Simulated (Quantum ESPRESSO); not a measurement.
# Si, zinc blende or diamond type, strained in the (001) plane, stepped through biaxial strain in the plane, part 3 of 5

Aim: how the results for Si, zinc blende or diamond type, strained in the (001) plane change with biaxial strain in the plane.

Quantum ESPRESSO 7.5; plane-wave DFT, PBE, GBRV ultrasoft pseudopotentials.

So far. Step 2 (Variable-cell relaxation of the reference):  The last row is no step: it is a fresh SCF in the final cell with a new plane-wave basis, +0 meV from the row before. Step 3 (Variable-cell relaxation, -4 %):  The last row is no step: it is a fresh SCF in the final cell with a new plane-wave basis, -0 meV from the row before.

## (5) Complex band structure, -4 %

Level of this step: complex band structure by pwcond; plane-wave DFT, PBE, GBRV ultrasoft pseudopotentials (Quantum ESPRESSO).

pwcond with ikind = 0 solves for the decaying states at each energy.

Contents of m0.cbs.in:

```
&inputcond
  outdir = './out'
  prefixl = 'm0.scf'
  band_file = 'm0.cbs'
  ikind = 0
  ewind = 4.0
  epsproj = 1e-05
  nz1 = 7
  energy0 = 3.5
  denergy = -0.1
/
3
  0.00000000 0.00000000 1.00000000
  0.50000000 0.00000000 1.00000000
  0.50000000 0.50000000 1.00000000
46
```

Started as:

```bash
> OMP_NUM_THREADS=1 mpirun -n 4 pwcond.x -in m0.cbs.in > m0.cbs.out
```

Log:

```text
[banner, memory and clock lines left out]
Program PWCOND v.7.5 starts

          URL

     ./out/m0.scf.save/

     IMPORTANT: XC functional enforced from input :
     Exchange-correlation= PBE
                           (   1   4   3   4   0   0   0)
     Any further DFT definition will be discarded
     Please, verify this is what you really want

     Reading collected, re-writing distributed wavefunctions

===== INPUT FILE containing the left lead =====

     GEOMETRY:

     lattice parameter (alat)  =       7.0199  a.u.
     the volume                =     523.3518 (a.u.)^3
     the cross section         =      49.2785 (a.u.)^2
     l of the unit cell        =       1.5129 (alat)
     number of atoms/cell      =            4
     number of atomic types    =            1

     crystal axes: (cart. coord. in units of alat)
               a(1) = (  1.0000  0.0000  0.0000 )
               a(2) = (  0.0000  1.0000  0.0000 )
               a(3) = (  0.0000  0.0000  1.5129 )

   Cartesian axes

     site n.     atom                  positions (alat units)
          1        Si     tau(  1)=(  0.0000  0.0000  1.5129  )
          2        Si     tau(  2)=(  0.5000  0.0000  0.3782  )
          3        Si     tau(  3)=(  0.5000  0.5000  0.7564  )
          4        Si     tau(  4)=(  0.0000  0.5000  1.1347  )

     nr1s                      =           30
     nr2s                      =           30
     nr3s                      =           45
     nr1sx                     =           30
     nr2sx                     =           30
     nr3sx                     =           45
     nr1                       =           32
     nr2                       =           32
     nr3                       =           48
     nr1x                      =           32
     nr2x                      =           32
     nr3x                      =           48

 _______________________________
  Radii of nonlocal spheres:

     type       ibeta     ang. mom.          radius (alat units)
       Si         1         0                    0.2455
       Si         2         0                    0.2455
       Si         3         1                    0.2455
       Si         4         1                    0.2455
       Si         5         2                    0.2455
       Si         6         2                    0.2455
----- General information -----

----- Complex band structure calculation -----

     nrx                       =           30
     nry                       =           30
     nz1                       =            7

     energy0               =         3.5E+00
     denergy               =        -1.0E-01
     nenergy               =         46
     ecut2d                =         4.0E+01
     ewind                 =         4.0E+00
     epsproj               =         1.0E-05

     number of k_|| points=    3
                       cryst. coord.
        k(    1) = (   0.0000000   0.0000000), wk =   0.3333333
        k(    2) = (   0.5000000   0.0000000), wk =   0.3333333
        k(    3) = (   0.5000000   0.5000000), wk =   0.3333333
----- Information about left lead -----

     nocros                   =           18
     noins                    =           54
     norb                     =           90
     norbf                    =           90
     nrz                      =           45

      iorb      type   ibeta   ang. mom.   m       position (alat)
        1        1       1        0        1   taunew(   1)=(  0.0000  0.0000  0.0000)
        2        1       2        0        1   taunew(   2)=(  0.0000  0.0000  0.0000)
        3        1       3        1        1   taunew(   3)=(  0.0000  0.0000  0.0000)
        4        1       3        1        2   taunew(   4)=(  0.0000  0.0000  0.0000)
        5        1       3        1        3   taunew(   5)=(  0.0000  0.0000  0.0000)
        6        1       4        1        1   taunew(   6)=(  0.0000  0.0000  0.0000)
        7        1       4        1        2   taunew(   7)=(  0.0000  0.0000  0.0000)
        8        1       4        1        3   taunew(   8)=(  0.0000  0.0000  0.0000)
        9        1       5        2        1   taunew(   9)=(  0.0000  0.0000  0.0000)
       10        1       5        2        2   taunew(  10)=(  0.0000  0.0000  0.0000)
       11        1       5        2        3   taunew(  11)=(  0.0000  0.0000  0.0000)
       12        1       5        2        4   taunew(  12)=(  0.0000  0.0000  0.0000)
       13        1       5        2        5   taunew(  13)=(  0.0000  0.0000  0.0000)
       14        1       6        2        1   taunew(  14)=(  0.0000  0.0000  0.0000)
       15        1       6        2        2   taunew(  15)=(  0.0000  0.0000  0.0000)
       16        1       6        2        3   taunew(  16)=(  0.0000  0.0000  0.0000)
       17        1       6        2        4   taunew(  17)=(  0.0000  0.0000  0.0000)
       18        1       6        2        5   taunew(  18)=(  0.0000  0.0000  0.0000)
       19        1       1        0        1   taunew(  19)=(  0.5000  0.0000  0.3782)
       20        1       2        0        1   taunew(  20)=(  0.5000  0.0000  0.3782)
       21        1       3        1        1   taunew(  21)=(  0.5000  0.0000  0.3782)
       22        1       3        1        2   taunew(  22)=(  0.5000  0.0000  0.3782)
       23        1       3        1        3   taunew(  23)=(  0.5000  0.0000  0.3782)
       24        1       4        1        1   taunew(  24)=(  0.5000  0.0000  0.3782)
       25        1       4        1        2   taunew(  25)=(  0.5000  0.0000  0.3782)
       26        1       4        1        3   taunew(  26)=(  0.5000  0.0000  0.3782)
       27        1       5        2        1   taunew(  27)=(  0.5000  0.0000  0.3782)
       28        1       5        2        2   taunew(  28)=(  0.5000  0.0000  0.3782)
       29        1       5        2        3   taunew(  29)=(  0.5000  0.0000  0.3782)
       30        1       5        2        4   taunew(  30)=(  0.5000  0.0000  0.3782)
       31        1       5        2        5   taunew(  31)=(  0.5000  0.0000  0.3782)
       32        1       6        2        1   taunew(  32)=(  0.5000  0.0000  0.3782)
       33        1       6        2        2   taunew(  33)=(  0.5000  0.0000  0.3782)
       34        1       6        2        3   taunew(  34)=(  0.5000  0.0000  0.3782)
       35        1       6        2        4   taunew(  35)=(  0.5000  0.0000  0.3782)
       36        1       6        2        5   taunew(  36)=(  0.5000  0.0000  0.3782)
       37        1       1        0        1   taunew(  37)=(  0.5000  0.5000  0.7564)
       38        1       2        0        1   taunew(  38)=(  0.5000  0.5000  0.7564)
       39        1       3        1        1   taunew(  39)=(  0.5000  0.5000  0.7564)
       40        1       3        1        2   taunew(  40)=(  0.5000  0.5000  0.7564)
       41        1       3        1        3   taunew(  41)=(  0.5000  0.5000  0.7564)
       42        1       4        1        1   taunew(  42)=(  0.5000  0.5000  0.7564)
       43        1       4        1        2   taunew(  43)=(  0.5000  0.5000  0.7564)
       44        1       4        1        3   taunew(  44)=(  0.5000  0.5000  0.7564)
       45        1       5        2        1   taunew(  45)=(  0.5000  0.5000  0.7564)
       46        1       5        2        2   taunew(  46)=(  0.5000  0.5000  0.7564)
       47        1       5        2        3   taunew(  47)=(  0.5000  0.5000  0.7564)
       48        1       5        2        4   taunew(  48)=(  0.5000  0.5000  0.7564)
       49        1       5        2        5   taunew(  49)=(  0.5000  0.5000  0.7564)
       50        1       6        2        1   taunew(  50)=(  0.5000  0.5000  0.7564)
       51        1       6        2        2   taunew(  51)=(  0.5000  0.5000  0.7564)
       52        1       6        2        3   taunew(  52)=(  0.5000  0.5000  0.7564)
       53        1       6        2        4   taunew(  53)=(  0.5000  0.5000  0.7564)
       54        1       6        2        5   taunew(  54)=(  0.5000  0.5000  0.7564)
       55        1       1        0        1   taunew(  55)=(  0.0000  0.5000  1.1347)
       56        1       2        0        1   taunew(  56)=(  0.0000  0.5000  1.1347)
       57        1       3        1        1   taunew(  57)=(  0.0000  0.5000  1.1347)
       58        1       3        1        2   taunew(  58)=(  0.0000  0.5000  1.1347)
       59        1       3        1        3   taunew(  59)=(  0.0000  0.5000  1.1347)
       60        1       4        1        1   taunew(  60)=(  0.0000  0.5000  1.1347)
       61        1       4        1        2   taunew(  61)=(  0.0000  0.5000  1.1347)
       62        1       4        1        3   taunew(  62)=(  0.0000  0.5000  1.1347)
       63        1       5        2        1   taunew(  63)=(  0.0000  0.5000  1.1347)
       64        1       5        2        2   taunew(  64)=(  0.0000  0.5000  1.1347)
       65        1       5        2        3   taunew(  65)=(  0.0000  0.5000  1.1347)
       66        1       5        2        4   taunew(  66)=(  0.0000  0.5000  1.1347)
       67        1       5        2        5   taunew(  67)=(  0.0000  0.5000  1.1347)
       68        1       6        2        1   taunew(  68)=(  0.0000  0.5000  1.1347)
       69        1       6        2        2   taunew(  69)=(  0.0000  0.5000  1.1347)
       70        1       6        2        3   taunew(  70)=(  0.0000  0.5000  1.1347)
       71        1       6        2        4   taunew(  71)=(  0.0000  0.5000  1.1347)
       72        1       6        2        5   taunew(  72)=(  0.0000  0.5000  1.1347)
       73        1       1        0        1   taunew(  73)=(  0.0000  0.0000  1.5129)
       74        1       2        0        1   taunew(  74)=(  0.0000  0.0000  1.5129)
       75        1       3        1        1   taunew(  75)=(  0.0000  0.0000  1.5129)
       76        1       3        1        2   taunew(  76)=(  0.0000  0.0000  1.5129)
       77        1       3        1        3   taunew(  77)=(  0.0000  0.0000  1.5129)
       78        1       4        1        1   taunew(  78)=(  0.0000  0.0000  1.5129)
       79        1       4        1        2   taunew(  79)=(  0.0000  0.0000  1.5129)
       80        1       4        1        3   taunew(  80)=(  0.0000  0.0000  1.5129)
       81        1       5        2        1   taunew(  81)=(  0.0000  0.0000  1.5129)
       82        1       5        2        2   taunew(  82)=(  0.0000  0.0000  1.5129)
       83        1       5        2        3   taunew(  83)=(  0.0000  0.0000  1.5129)
       84        1       5        2        4   taunew(  84)=(  0.0000  0.0000  1.5129)
       85        1       5        2        5   taunew(  85)=(  0.0000  0.0000  1.5129)
       86        1       6        2        1   taunew(  86)=(  0.0000  0.0000  1.5129)
       87        1       6        2        2   taunew(  87)=(  0.0000  0.0000  1.5129)
       88        1       6        2        3   taunew(  88)=(  0.0000  0.0000  1.5129)
       89        1       6        2        4   taunew(  89)=(  0.0000  0.0000  1.5129)
       90        1       6        2        5   taunew(  90)=(  0.0000  0.0000  1.5129)
 ngper, shell number =          149          24
 ngper, n2d =          149         113
---  E-Ef =    3.5000000  k =    0.0000000   0.0000000
---  ie =          1  ik =          1
 Nchannels of the left tip =            4
 Right moving states:
   k1(2pi/a)   k2(2pi/a)   E-Ef (eV)
   0.0299768   0.0000000   3.5000000
   0.2496608   0.0000000   3.5000000
   0.2496608   0.0000000   3.5000000
  -0.4211736   0.0000000   3.5000000
 Left moving states:
   k1(2pi/a)   k2(2pi/a)   E-Ef (eV)
  -0.0299768   0.0000000   3.5000000
  -0.2496593   0.0000000   3.5000000
  -0.2496593   0.0000000   3.5000000
   0.4211736   0.0000000   3.5000000

---  E-Ef =    3.4000000  k =    0.0000000   0.0000000
---  ie =          2  ik =          1
 Nchannels of the left tip =            3
 Right moving states:
   k1(2pi/a)   k2(2pi/a)   E-Ef (eV)
   0.2359877  -0.0000000   3.4000000
   0.2359877  -0.0000000   3.4000000
  -0.4345188   0.0000000   3.4000000
 Left moving states:
   k1(2pi/a)   k2(2pi/a)   E-Ef (eV)
  -0.2359877   0.0000000   3.4000000
  -0.2359877   0.0000000   3.4000000
   0.4345188   0.0000000   3.4000000
[... further energies and points left out ...]
---  E-Ef =   -0.9000000  k =    0.5000000   0.5000000
---  ie =         45  ik =          3
 Nchannels of the left tip =            0
 Right moving states:
   k1(2pi/a)   k2(2pi/a)   E-Ef (eV)
 Left moving states:
   k1(2pi/a)   k2(2pi/a)   E-Ef (eV)

---  E-Ef =   -1.0000000  k =    0.5000000   0.5000000
---  ie =         46  ik =          3
 Nchannels of the left tip =            0
 Right moving states:
   k1(2pi/a)   k2(2pi/a)   E-Ef (eV)
 Left moving states:
   k1(2pi/a)   k2(2pi/a)   E-Ef (eV)

Note: The following floating-point exceptions are signalling: IEEE_UNDERFLOW_FLAG IEEE_DENORMAL
Note: The following floating-point exceptions are signalling: IEEE_UNDERFLOW_FLAG IEEE_DENORMAL
Note: The following floating-point exceptions are signalling: IEEE_UNDERFLOW_FLAG IEEE_DENORMAL
Note: The following floating-point exceptions are signalling: IEEE_UNDERFLOW_FLAG IEEE_DENORMAL
```

Run time: 3.1 min. Hardware: 4 MPI ranks of Intel Xeon at 2.70GHz, shared host; peak memory 0.28 GiB; 12 min of CPU time.

K across = (0, 0) in the cell's reciprocal vectors; values within 0.0025 1/Å of each other count once, columns are sorted by size at each energy, a dash where no further value was kept. The Im kz of the slowest decaying states by energy, zero at the highest filled level of the SCF mesh:

| energy (eV) | decay 1 (Å⁻¹) | decay 2 (Å⁻¹) | decay 3 (Å⁻¹) |
| --- | --- | --- | --- |
| -1.00 | 0.668 | 1.59 | 1.75 |
| -0.80 | 0.629 | 1.57 | 1.74 |
| -0.60 | 0.588 | 1.55 | 1.72 |
| -0.40 | 0.074 | 0.543 | 1.53 |
| -0.10 | 0.13 | 0.468 | 1.51 |
| 0.00 | 0.004 | 0.142 | 0.44 |
| 0.10 | 0.078 | 0.153 | 0.41 |
| 0.30 | 0.126 | 0.17 | 0.341 |
| 0.50 | 0.153 | 0.183 | 0.254 |
| 0.70 | 0.111 | 0.169 | 0.193 |
| 0.90 | 0.177 | 0.201 | 1.42 |
| 1.10 | 0.18 | 0.205 | 1.40 |
| 1.40 | 0.174 | 0.209 | 1.37 |
| 1.60 | 0.163 | 0.208 | 1.35 |
| 1.80 | 0.146 | 0.206 | 1.33 |
| 2.00 | 0.122 | 0.201 | 1.30 |
| 2.20 | 0.081 | 0.194 | 1.28 |
| 2.40 | 0.184 | 1.26 | 1.47 |
| 2.60 | 0.057 | 0.172 | 1.24 |
| 2.90 | 0.146 | 0.194 | 1.21 |
| 3.10 | 0.121 | 0.237 | 1.19 |
| 3.30 | 0.085 | 0.268 | 1.16 |
| 3.50 | 0.291 | 1.14 | 1.36 |

K across = (1/2, 0) in the cell's reciprocal vectors; values within 0.0025 1/Å of each other count once, columns are sorted by size at each energy, a dash where no further value was kept. The Im kz of the slowest decaying states by energy, zero at the highest filled level of the SCF mesh:

| energy (eV) | decay 1 (Å⁻¹) | decay 2 (Å⁻¹) | decay 3 (Å⁻¹) |
| --- | --- | --- | --- |
| -1.00 | 0.148 | 0.229 | 1.05 |
| -0.90 | 0.154 | 0.343 | 1.04 |
| -0.80 | 0.159 | 0.403 | 1.03 |
| -0.60 | 0.165 | 0.471 | 1.00 |
| -0.50 | 0.167 | 0.491 | 0.99 |
| -0.40 | 0.169 | 0.507 | 0.977 |
| -0.30 | 0.169 | 0.519 | 0.963 |
| -0.10 | 0.169 | 0.535 | 0.935 |
| 0.00 | 0.167 | 0.54 | 0.921 |
| 0.10 | 0.165 | 0.543 | 0.906 |
| 0.20 | 0.162 | 0.545 | 0.892 |
| 0.30 | 0.158 | 0.546 | 0.877 |
| 0.50 | 0.147 | 0.544 | 0.845 |
| 0.60 | 0.14 | 0.541 | 0.829 |
| 0.70 | 0.132 | 0.538 | 0.813 |
| 0.80 | 0.122 | 0.534 | 0.796 |
| 0.90 | 0.111 | 0.53 | 0.779 |
| 1.10 | 0.078 | 0.518 | 0.743 |
| 1.20 | 0.052 | 0.511 | 0.724 |
| 1.30 | 0.504 | 0.705 | 1.73 |
| 1.40 | 0.496 | 0.684 | 1.73 |
| 1.60 | 0.478 | 0.641 | 1.71 |
| 1.70 | 0.468 | 0.618 | 1.7 |
| 1.80 | 0.458 | 0.593 | 1.69 |
| 1.90 | 0.446 | 0.567 | 1.68 |
| 2.00 | 0.434 | 0.539 | 1.68 |
| 2.20 | 0.408 | 0.476 | 1.66 |
| 2.30 | 0.393 | 0.438 | 1.65 |
| 2.40 | 0.378 | 0.395 | 1.64 |
| 2.50 | 0.342 | 0.361 | 1.63 |
| 2.60 | 0.272 | 0.343 | 1.62 |
| 2.80 | 0.091 | 0.302 | 1.60 |
| 2.90 | 0.103 | 0.278 | 1.60 |
| 3.00 | 0.076 | 0.252 | 1.59 |
| 3.10 | 0.222 | 1.58 | - |
| 3.30 | 0.141 | 0.252 | 1.56 |
| 3.40 | 0.068 | 0.289 | 1.55 |
| 3.50 | 0.316 | 1.54 | - |

K across = (1/2, 1/2) in the cell's reciprocal vectors; values within 0.0025 1/Å of each other count once, columns are sorted by size at each energy, a dash where no further value was kept. Im kz of the slowest decaying states against energy, zero at the highest filled level of the SCF mesh:

| energy (eV) | decay 1 (Å⁻¹) | decay 2 (Å⁻¹) |
| --- | --- | --- |
| -1.00 | 0.235 | 2.10 |
| -0.80 | 0.222 | 2.09 |
| -0.70 | 0.215 | 2.08 |
| -0.50 | 0.197 | 2.07 |
| -0.40 | 0.186 | 2.06 |
| -0.20 | 0.161 | 2.05 |
| -0.10 | 0.145 | 2.04 |
| 0.00 | 0.127 | 2.03 |
| 0.10 | 0.105 | 2.03 |
| 0.20 | 0.074 | 2.02 |
| 0.40 | 2.01 | - |
| 0.60 | 1.99 | - |
| 0.70 | 1.99 | - |
| 0.90 | 1.97 | - |
| 1.00 | 1.96 | - |
| 1.20 | 1.95 | - |
| 1.30 | 1.94 | - |
| 1.50 | 1.93 | - |
| 1.60 | 1.92 | - |
| 1.80 | 1.91 | - |
| 1.90 | 1.90 | - |
| 2.10 | 1.88 | - |
| 2.30 | 1.87 | - |
| 2.40 | 1.86 | - |
| 2.60 | 1.85 | - |
| 2.70 | 1.84 | - |
| 2.90 | 1.82 | - |
| 3.00 | 1.81 | - |
| 3.20 | 1.80 | - |
| 3.30 | 1.79 | - |
| 3.50 | 1.78 | - |

[end of part 3 of 5]

[Logs are printed without paths, hosts, clocks, repeated set-up lines and the standing remarks that a program may print on its own settings, such as how far it seeks lower states.]

[Hosts, paths, dates, database ids (printed as entryN), source tags and the programs' standing remarks are cut or masked in the printed files.]

[Maps of the electrostatic potential energy from the unnamed code leave out the sawtooth potential of an applied field or a dipole correction, so their vacuum need not be flat; planar profiles and work functions include it.]
